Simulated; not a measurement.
# Simulated STM of Zr2COF MXene, 3 layers, AA

What would an STM show on Zr2COF MXene, 3 layers, AA at several biases?

Calculated with an electronic-structure code; plane-wave DFT, PBE-D3(BJ), built-in PAW, in the first sound run; inputs show where later runs differ.

This is a report of a sequence of runs, with most program output left out.

### Step 1. Starting point

The cell holds 15 atoms: 3 F, 6 Zr, 3 C and 3 O. Cell: a = 3.289 Å, b = 3.289 Å, c = 70.815 Å, α = 90.0°, β = 90.0°, γ = 120.0°. Vacuum lies along c.

### Step 2. Relaxation

The starting cell is a guess, so the in-plane lattice and the atoms are relaxed first, with the slab cut off from its images along the normal.

Contents of input.yaml:

```yaml
crystal:
  lattice:
    - [3.289, 0.0, 0.0]
    - [-1.6445, 2.848357553, 0.0]
    - [0.0, 0.0, 70.8154437989]
  atoms:
    - { symbol: F, position: [0.3333333333, 0.6666666667, 0.3593848832] }
    - { symbol: Zr, position: [0.6666666667, 0.3333333333, 0.3734720565], spin: 1.0 }
    - { symbol: C, position: [0.0, 0.0, 0.3917978864] }
    - { symbol: Zr, position: [0.3333333333, 0.6666666667, 0.4101237162], spin: 1.0 }
    - { symbol: O, position: [0.6666666667, 0.3333333333, 0.4267686959] }
    - { symbol: F, position: [0.3333333333, 0.6666666667, 0.4663080936] }
    - { symbol: Zr, position: [0.6666666667, 0.3333333333, 0.4803952669], spin: -1.0 }
    - { symbol: C, position: [0.0, 0.0, 0.4987210968] }
    - { symbol: Zr, position: [0.3333333333, 0.6666666667, 0.5170469266], spin: -1.0 }
    - { symbol: O, position: [0.6666666667, 0.3333333333, 0.5336919064] }
    - { symbol: F, position: [0.3333333333, 0.6666666667, 0.5732313041] }
    - { symbol: Zr, position: [0.6666666667, 0.3333333333, 0.5873184774], spin: 1.0 }
    - { symbol: C, position: [0.0, 0.0, 0.6056443073] }
    - { symbol: Zr, position: [0.3333333333, 0.6666666667, 0.6239701371], spin: 1.0 }
    - { symbol: O, position: [0.6666666667, 0.3333333333, 0.6406151168] }
  periodic: [true, true, false]
magnetization:
  spin_polarized: true
kpoints:
  mp_grid: { grid: [10, 10, 1] }
hamiltonian:
  xc: pbe
  dispersion: d3bj
scf:
  occupations: { method: fermi_dirac, width: 0.05 }
  convergence: { dr2_threshold: 1.0e-09 }
relax:
  f_tol: 0.015
  max_steps: 90
  cell: {}
output:
  write_potential: true
  write_density: true
  volumetric_format: npy
```

On the command line:

```sh
$ dft run input.yaml --threads 4 --pin off --max-ram 12288MiB --backend cpu --events-out ev --progress --plain --runs-dir out
```

Run time: 17 min. Hardware: 4 threads of Arm Neoverse N1, shared host; peak memory 2.2 GiB.

The steps of the relaxation:

```
step  energy less that of the first step (eV)  largest force component (eV/Å)  volume (Å³)
   1                                   0.0000                          4.1491       663.42
   2                                  -1.8971                          2.0098       657.91
   3                                  -2.0727                          0.3307       659.31
   4                                  -2.1088                          0.2110       658.39
   5                                  -2.1502                          0.2221       654.94
   6                                  -2.1783                          0.1217       659.95
   7                                  -2.1853                          0.1009       661.95
   8                                  -2.1854                          0.0324       662.77
   9                                  -2.1862                          0.0045       662.20
 10*                                  -2.1852                          0.0045       662.20
```

Relaxation steps marked * repeat the geometry before them on a plane-wave basis chosen anew for their cell, so energy and pressure can jump there.

The run keeps the 6 symmetry operations that it works with, so distortions that break them were not tested.

```
cell as run  before  after  change
      a (Å)   3.289  3.286  -0.1 %
      b (Å)   3.289  3.286  -0.1 %
```

The atoms that moved most (Å, along periodic axes as changes of fractional coordinates times the final cell, across vacuum about the mean position):

```
atom     dx     dy      dz  length
 F11  0.000  0.000  -0.839   0.839
 Zr4  0.000  0.000   0.825   0.825
 Zr2  0.000  0.000   0.788   0.788
 O15  0.000  0.000  -0.776   0.776
  C3  0.000  0.000   0.720   0.720
 C13  0.000  0.000  -0.682   0.682
  O5  0.000  0.000   0.643   0.643
Zr12  0.000  0.000  -0.620   0.620
```

Numbers from this step:

```
energy at zero smearing : -30004.2672 eV
```

The lattice constant a goes from 3.289 to 3.286 Å.

### Step 3. Images and spectra

This step: plane-wave DFT, PBE-D3(BJ), built-in PAW; Tersoff-Hamann images.

In the Tersoff-Hamann model the current follows the density of the states between the Fermi level and the bias, at the tip's place. That density is a faint tail, so the mesh is dense, empty bands are added and converged tightly, and narrow windows give the spectrum.

The cell differs from the one that the last finished run ended in (c 70.815 → 35.675 Å).

Contents of input.yaml:

```yaml
crystal:
  lattice:
    - [3.2859801167, 0.0, 0.0]
    - [-1.6429900583, 2.8457422574, 0.0]
    - [0.0, 0.0, 35.6750780019]
  atoms:
    - { symbol: F, position: [0.3333333333, 0.6666666667, 0.2382615673] }
    - { symbol: Zr, position: [0.6666666667, 0.3333333333, 0.275279028] }
    - { symbol: C, position: [0.0, 0.0, 0.3097658115] }
    - { symbol: Zr, position: [0.3333333333, 0.6666666667, 0.3490619123] }
    - { symbol: O, position: [0.6666666667, 0.3333333333, 0.3770160722] }
    - { symbol: F, position: [0.3333333333, 0.6666666667, 0.4335479712] }
    - { symbol: Zr, position: [0.6666666667, 0.3333333333, 0.4677083247] }
    - { symbol: C, position: [0.0, 0.0, 0.5024095294] }
    - { symbol: Zr, position: [0.3333333333, 0.6666666667, 0.5416894225] }
    - { symbol: O, position: [0.6666666667, 0.3333333333, 0.569652274] }
    - { symbol: F, position: [0.3333333333, 0.6666666667, 0.6261976844] }
    - { symbol: Zr, position: [0.6666666667, 0.3333333333, 0.6603001636] }
    - { symbol: C, position: [0.0, 0.0, 0.6949320705] }
    - { symbol: Zr, position: [0.3333333333, 0.6666666667, 0.7349028384] }
    - { symbol: O, position: [0.6666666667, 0.3333333333, 0.7617384327] }
kpoints:
  mp_grid: { grid: [24, 24, 1] }
hamiltonian:
  xc: pbe
  dispersion: d3bj
scf:
  occupations: { method: fermi_dirac, width: 0.05 }
  convergence: { dr2_threshold: 1.0e-09 }
  n_extra_bands: 24
efield:
  axis: 3
  dipole_correction: true
  ramp_position: 0.97
  ramp_width: 0.06
output:
  band_densities:
    - { e_range: [-0.8, 0] }
    - { e_range: [-2.0, 0] }
    - { e_range: [-3.0, 0] }
    - { e_range: [0, 0.8] }
    - { e_range: [0, 2.0] }
    - { e_range: [0, 3.0] }
    - { e_range: [-3.0, -2.8] }
    - { e_range: [-2.8, -2.6] }
    - { e_range: [-2.6, -2.4] }
    - { e_range: [-2.4, -2.2] }
    - { e_range: [-2.2, -2.0] }
    - { e_range: [-2.0, -1.8] }
    - { e_range: [-1.8, -1.6] }
    - { e_range: [-1.6, -1.4] }
    - { e_range: [-1.4, -1.2] }
    - { e_range: [-1.2, -1.0] }
    - { e_range: [-1.0, -0.8] }
    - { e_range: [-0.8, -0.6] }
    - { e_range: [-0.6, -0.4] }
    - { e_range: [-0.4, -0.2] }
    - { e_range: [-0.2, 0.0] }
    - { e_range: [0.0, 0.2] }
    - { e_range: [0.2, 0.4] }
    - { e_range: [0.4, 0.6] }
    - { e_range: [0.6, 0.8] }
    - { e_range: [0.8, 1.0] }
    - { e_range: [1.0, 1.2] }
    - { e_range: [1.2, 1.4] }
    - { e_range: [1.4, 1.6] }
    - { e_range: [1.6, 1.8] }
    - { e_range: [1.8, 2.0] }
    - { e_range: [2.0, 2.2] }
    - { e_range: [2.2, 2.4] }
    - { e_range: [2.4, 2.6] }
    - { e_range: [2.6, 2.8] }
    - { e_range: [2.8, 3.0] }
  band_residual_tolerance: 0.0001
  dos: { projected: true, e_range: [-5, 4] }
  write_potential: true
  write_density: true
  volumetric_format: npy
basis:
  ecutwfc: "600 eV"
```

It took 4 min on 4 threads; peak memory 3.4 GiB; 16 min of CPU time.

This step gave:

| Quantity | Value |
| --- | --- |
| energy at zero smearing | -30004.3116 eV |
| work function, upper face | 5.154 eV |
| work function, lower face | 3.679 eV |
| dipole along the normal | -0.07623 e·Å |
| decay constant at -0.8 V | 1.406 Å⁻¹ |
| decay constant at -2 V | 1.406 Å⁻¹ |
| decay constant at -3 V | 1.464 Å⁻¹ |
| decay constant at +0.8 V | 1.233 Å⁻¹ |
| decay constant at +2 V | 1.120 Å⁻¹ |
| step between the vacuum levels | 1.475 eV |

Tip height over the top atom over a1 and a2. Constant current at the density 1.984e-06 e/Å^3, sample bias +0.8 V.

Values in Å, 12 rows by 16 columns, each cell a mean:
```
3.461 3.465 3.472 3.480 3.488 3.495 3.501 3.503 3.503 3.500 3.493 3.485 3.477 3.469 3.464 3.461
3.470 3.473 3.478 3.483 3.488 3.492 3.494 3.494 3.493 3.489 3.485 3.480 3.475 3.471 3.469 3.469
3.483 3.484 3.485 3.486 3.487 3.488 3.489 3.488 3.488 3.487 3.486 3.484 3.483 3.482 3.482 3.482
3.495 3.493 3.491 3.489 3.487 3.486 3.487 3.488 3.490 3.492 3.495 3.496 3.498 3.499 3.499 3.497
3.506 3.500 3.495 3.490 3.487 3.487 3.489 3.494 3.499 3.505 3.510 3.514 3.517 3.517 3.515 3.511
3.510 3.502 3.494 3.489 3.487 3.489 3.495 3.502 3.510 3.519 3.526 3.530 3.531 3.530 3.525 3.519
3.508 3.498 3.491 3.487 3.488 3.493 3.502 3.512 3.523 3.532 3.538 3.541 3.541 3.536 3.529 3.519
3.500 3.491 3.485 3.484 3.489 3.497 3.509 3.521 3.532 3.541 3.545 3.546 3.543 3.535 3.525 3.513
3.488 3.480 3.477 3.480 3.489 3.500 3.514 3.527 3.536 3.543 3.545 3.543 3.536 3.525 3.513 3.500
3.475 3.470 3.472 3.478 3.489 3.502 3.516 3.527 3.534 3.538 3.537 3.532 3.523 3.510 3.497 3.485
3.464 3.463 3.468 3.477 3.489 3.502 3.514 3.522 3.527 3.528 3.524 3.517 3.506 3.493 3.481 3.471
3.459 3.461 3.468 3.478 3.489 3.499 3.508 3.514 3.516 3.514 3.508 3.499 3.489 3.478 3.468 3.462
```
Columns: a1 from 0 to 0.963; rows upwards: a2 from 0 to 0.963.

Tip height over the top atom over a1 and a2. Constant current at the density 5.305e-06 e/Å^3, sample bias +2 V.

Ten even steps from '_' (3.45 Å) to '@' (3.56 Å):
```
______....::::--======++++++++++======--::::....______
______....::::----======++++======----::::....________
__......::::::----==============----::::::......______
......::::::--------========--------::::::............
::::::::::::----------------------::::::::::::........
::::::::----------------------------::::::::::::::::::
------------------------------------------------------
====--------------------------------==================
========----------------------==========++++++++++++==
++========----------------========++++++**********++++
++++======--------------======++++********************
**++++====------------====++++******##############****
**++++====----------====++++****####%%%%%%%%%%%%####**
**++====------------====++****####%%%%%%%%%%%%%%####**
**++====----------====++****##%%%%%%@@@@@@@@%%%%%%##**
++====------------====++**####%%@@@@@@@@@@@@@@%%####**
++==------::------==++****##%%%%@@@@@@@@@@@@%%%%##****
====--::::::::--====++**##%%%%@@@@@@@@@@@@@@%%%%##**++
==--::::::::::--====++**##%%%%@@@@@@@@@@@@%%%%##**++==
--::::::::::::--==++****##%%%%@@@@@@@@@@%%%%##****++==
::::......::::--==++****##%%%%@@@@@@@@%%%%##****++==--
::........::::--==++****##%%%%%%@@%%%%%%##****++==--::
....__......::--==++****##%%%%%%%%%%%%##****++==--::..
________....::--==++****######%%######****++==--::....
________....::--==++++****########****++++==--::....__
________....::--====++**************++====--::....____
________..::::--====++++********++++====--::::..______
```
Columns: a1 from 0 to 0.963; rows upwards: a2 from 0 to 0.963.

Tip height over the top atom over a1 and a2. Constant current at the density 1.771e-06 e/Å^3, sample bias -2 V.

Ten even steps from '_' (3.34 Å) to '@' (3.60 Å):
```
********++++++++++++++++++++++++++++++++++++++********
****++++++++++========================++++++++++******
****++++++======------------------======++++++********
**++++++====------::::::::::::------====++++++********
**++++====----::::..........::::----====++++**********
**++++==----::::....____....::::----==++++************
**++====--::::..__________..::::--====++**************
**++==----::..____________..::----==++******######****
**++==--::....__________....::--==++****############**
**++==--::..____________..::--==++****##############**
**++==--::..__________..::--==++****####%%%%%%%%####**
**++==--::....____....::--==++****##%%%%%%%%%%%%%%##**
**++==--::..........::--==++****##%%%%%%@@@@%%%%%%##**
**++==--::::::::::::--==++****##%%%%@@@@@@@@@@%%%%##**
**++==----::::::----==++****##%%%%@@@@@@@@@@@@%%%%##**
**++==------------==++****##%%%%@@@@@@@@@@@@@@%%%%##**
**++====------====++****##%%%%@@@@@@@@@@@@@@@@%%%%##**
**++============++****##%%%%@@@@@@@@@@@@@@@@@@%%%%##**
**++++======++++****####%%%%@@@@@@@@@@@@@@@@%%%%####**
**++++++++++++****####%%%%@@@@@@@@@@@@@@@@@@%%%%####**
**++++++++++******####%%%%@@@@@@@@@@@@@@@@%%%%####****
**++++++++******######%%%%%%@@@@@@@@@@%%%%%%######****
****++**********######%%%%%%%%%%%%%%%%%%%%######******
****************########%%%%%%%%%%%%%%########********
******************########################************
******************************************************
******************************************************
```
Columns: a1 from 0 to 0.963; rows upwards: a2 from 0 to 0.963.

Tip height over the top atom over a1 and a2. Constant current at the density 3.166e-06 e/Å^3, sample bias -3 V.

Ten even steps from '0' (3.36 Å) to '9' (3.62 Å):
```
333333444444454444444333333
333333333344444433333333333
333333333333333333333333333
333332222222222222233333333
333322221111111222233334444
443322111100111122334444444
443322110000011223344455554
443321100000011233445555555
543321100000112334556666665
544321000000123445666777666
544321000001234456677777766
544321100112344567788888776
554321111123455677888888776
544321111234456788899988876
544322122344567889999998876
543322223345678899999998876
543322233456778999999998776
543322334566788999999988766
443333344567889999999988765
443333445667889999999887665
433333445677889999998877654
333333455677888999888776554
333334455677888888887765544
333334455667778887776655443
333334455666777777666554433
333334445566666666655444333
333333444555555555544433333
```
Columns: a1 from 0 to 0.963; rows upwards: a2 from 0 to 0.963.

Density over a1 and a2. Constant height 3.5 Å over the top atom, sample bias +2 V.

Ten even steps from '_' (4.74 × 1e-6 e/Å³) to '@' (6.07 × 1e-6 e/Å³):
```
________....::::--========++========--::::....________
______......::::----============----::::......________
____......::::::--------==--------::::::......________
........::::::::----------------::::::::..........__..
......::::::::::--------------::::::::::..............
::::::::::::::::::--------::::::::::::::::::::::::::::
::::::::::::::::::::::::::::::::::::::::::::::::::::::
------------::::::::::::::::--------------------------
====----------::::::::::----------====================
======--------::::::::--------======++++++++++++++++++
++====--------::::::--------====++++++************++++
++======------::::------======++++****##########****++
++++==------::::::------==++++****######%%%%######****
++====------::::------====++****##%%%%%%%%%%%%%%##****
++====----::::::----====++****##%%%%@@@@@@@@%%%%##****
++==----::::::::----==++++**##%%%%@@@@@@@@@@%%%%##**++
====--::::::::::--====++**##%%%%@@@@@@@@@@@@%%%%##**++
==--::::::::::::--==++++**##%%@@@@@@@@@@@@@@%%##**++++
--::::::::::::::--==++**####%%@@@@@@@@@@@@%%####**++==
::::........::::--==++**##%%%%@@@@@@@@@@%%%%##**++==--
::..........::::--==++**##%%%%@@@@@@@@%%%%##**++==--::
............::::--==++**####%%%%%%%%%%####**++==--::::
..______....::::--==++**####%%%%%%%%####**++==--::::..
________....::::--==++****##########****++==--::::....
__________..::::--==++++************++++==--::::..____
________....::::--==++++++******++++++==--::::....____
________....::::--====++++++++++++====--::::....______
```
Columns: a1 from 0 to 0.963; rows upwards: a2 from 0 to 0.963.

Local density of states 4 A over the top atom against energy, zero at the Fermi level; values in e/(Å³ eV):

```
energy (eV)  mean over the cell  over O (atom 15)  over Zr (atom 14)  over C (atom 13)
      -2.90              5.4e-7            7.8e-7             4.5e-7            3.9e-7
      -2.70              5.1e-7            7.8e-7             3.8e-7            3.8e-7
      -2.30              5.6e-8            6.6e-8             5.2e-8            4.9e-8
      -2.10              1.9e-9            2.2e-9             1.7e-9            1.6e-9
      -1.70                   0                 0                  0                 0
      -1.50                   0                 0                  0                 0
      -1.10                   0                 0                  0                 0
      -0.90              5.6e-9            9.3e-9             1.4e-9            6.3e-9
      -0.50              5.3e-7            7.3e-7             2.8e-7            5.8e-7
      -0.30              8.0e-7            9.8e-7             6.1e-7            8.4e-7
      -0.10              7.4e-7            8.6e-7             6.3e-7            7.5e-7
       0.30              9.1e-7            9.4e-7             9.2e-7            8.6e-7
       0.50              4.0e-7            4.1e-7             4.2e-7            3.6e-7
       0.90              7.9e-7            8.8e-7             7.4e-7            7.4e-7
       1.10              3.2e-6            3.5e-6             3.1e-6            3.1e-6
       1.50              1.9e-7            2.2e-7             2.3e-7            1.2e-7
       1.70              2.1e-7            2.3e-7             2.7e-7            1.3e-7
       2.10              1.6e-7            1.2e-7             2.6e-7            1.1e-7
       2.30              2.1e-6            8.0e-7             3.5e-6            2.1e-6
       2.70              2.8e-6            1.7e-6             4.3e-6            2.3e-6
       2.90              1.8e-6            9.8e-7             2.8e-6            1.7e-6
```

[end of part 1 of 2]

[Logs are printed without paths, hosts, clocks, repeated set-up lines and the standing remarks that a program may print on its own settings, such as how far it seeks lower states.]

[Hosts, paths, dates, database ids (printed as entryN), source tags and the programs' standing remarks are cut or masked in the printed files.]
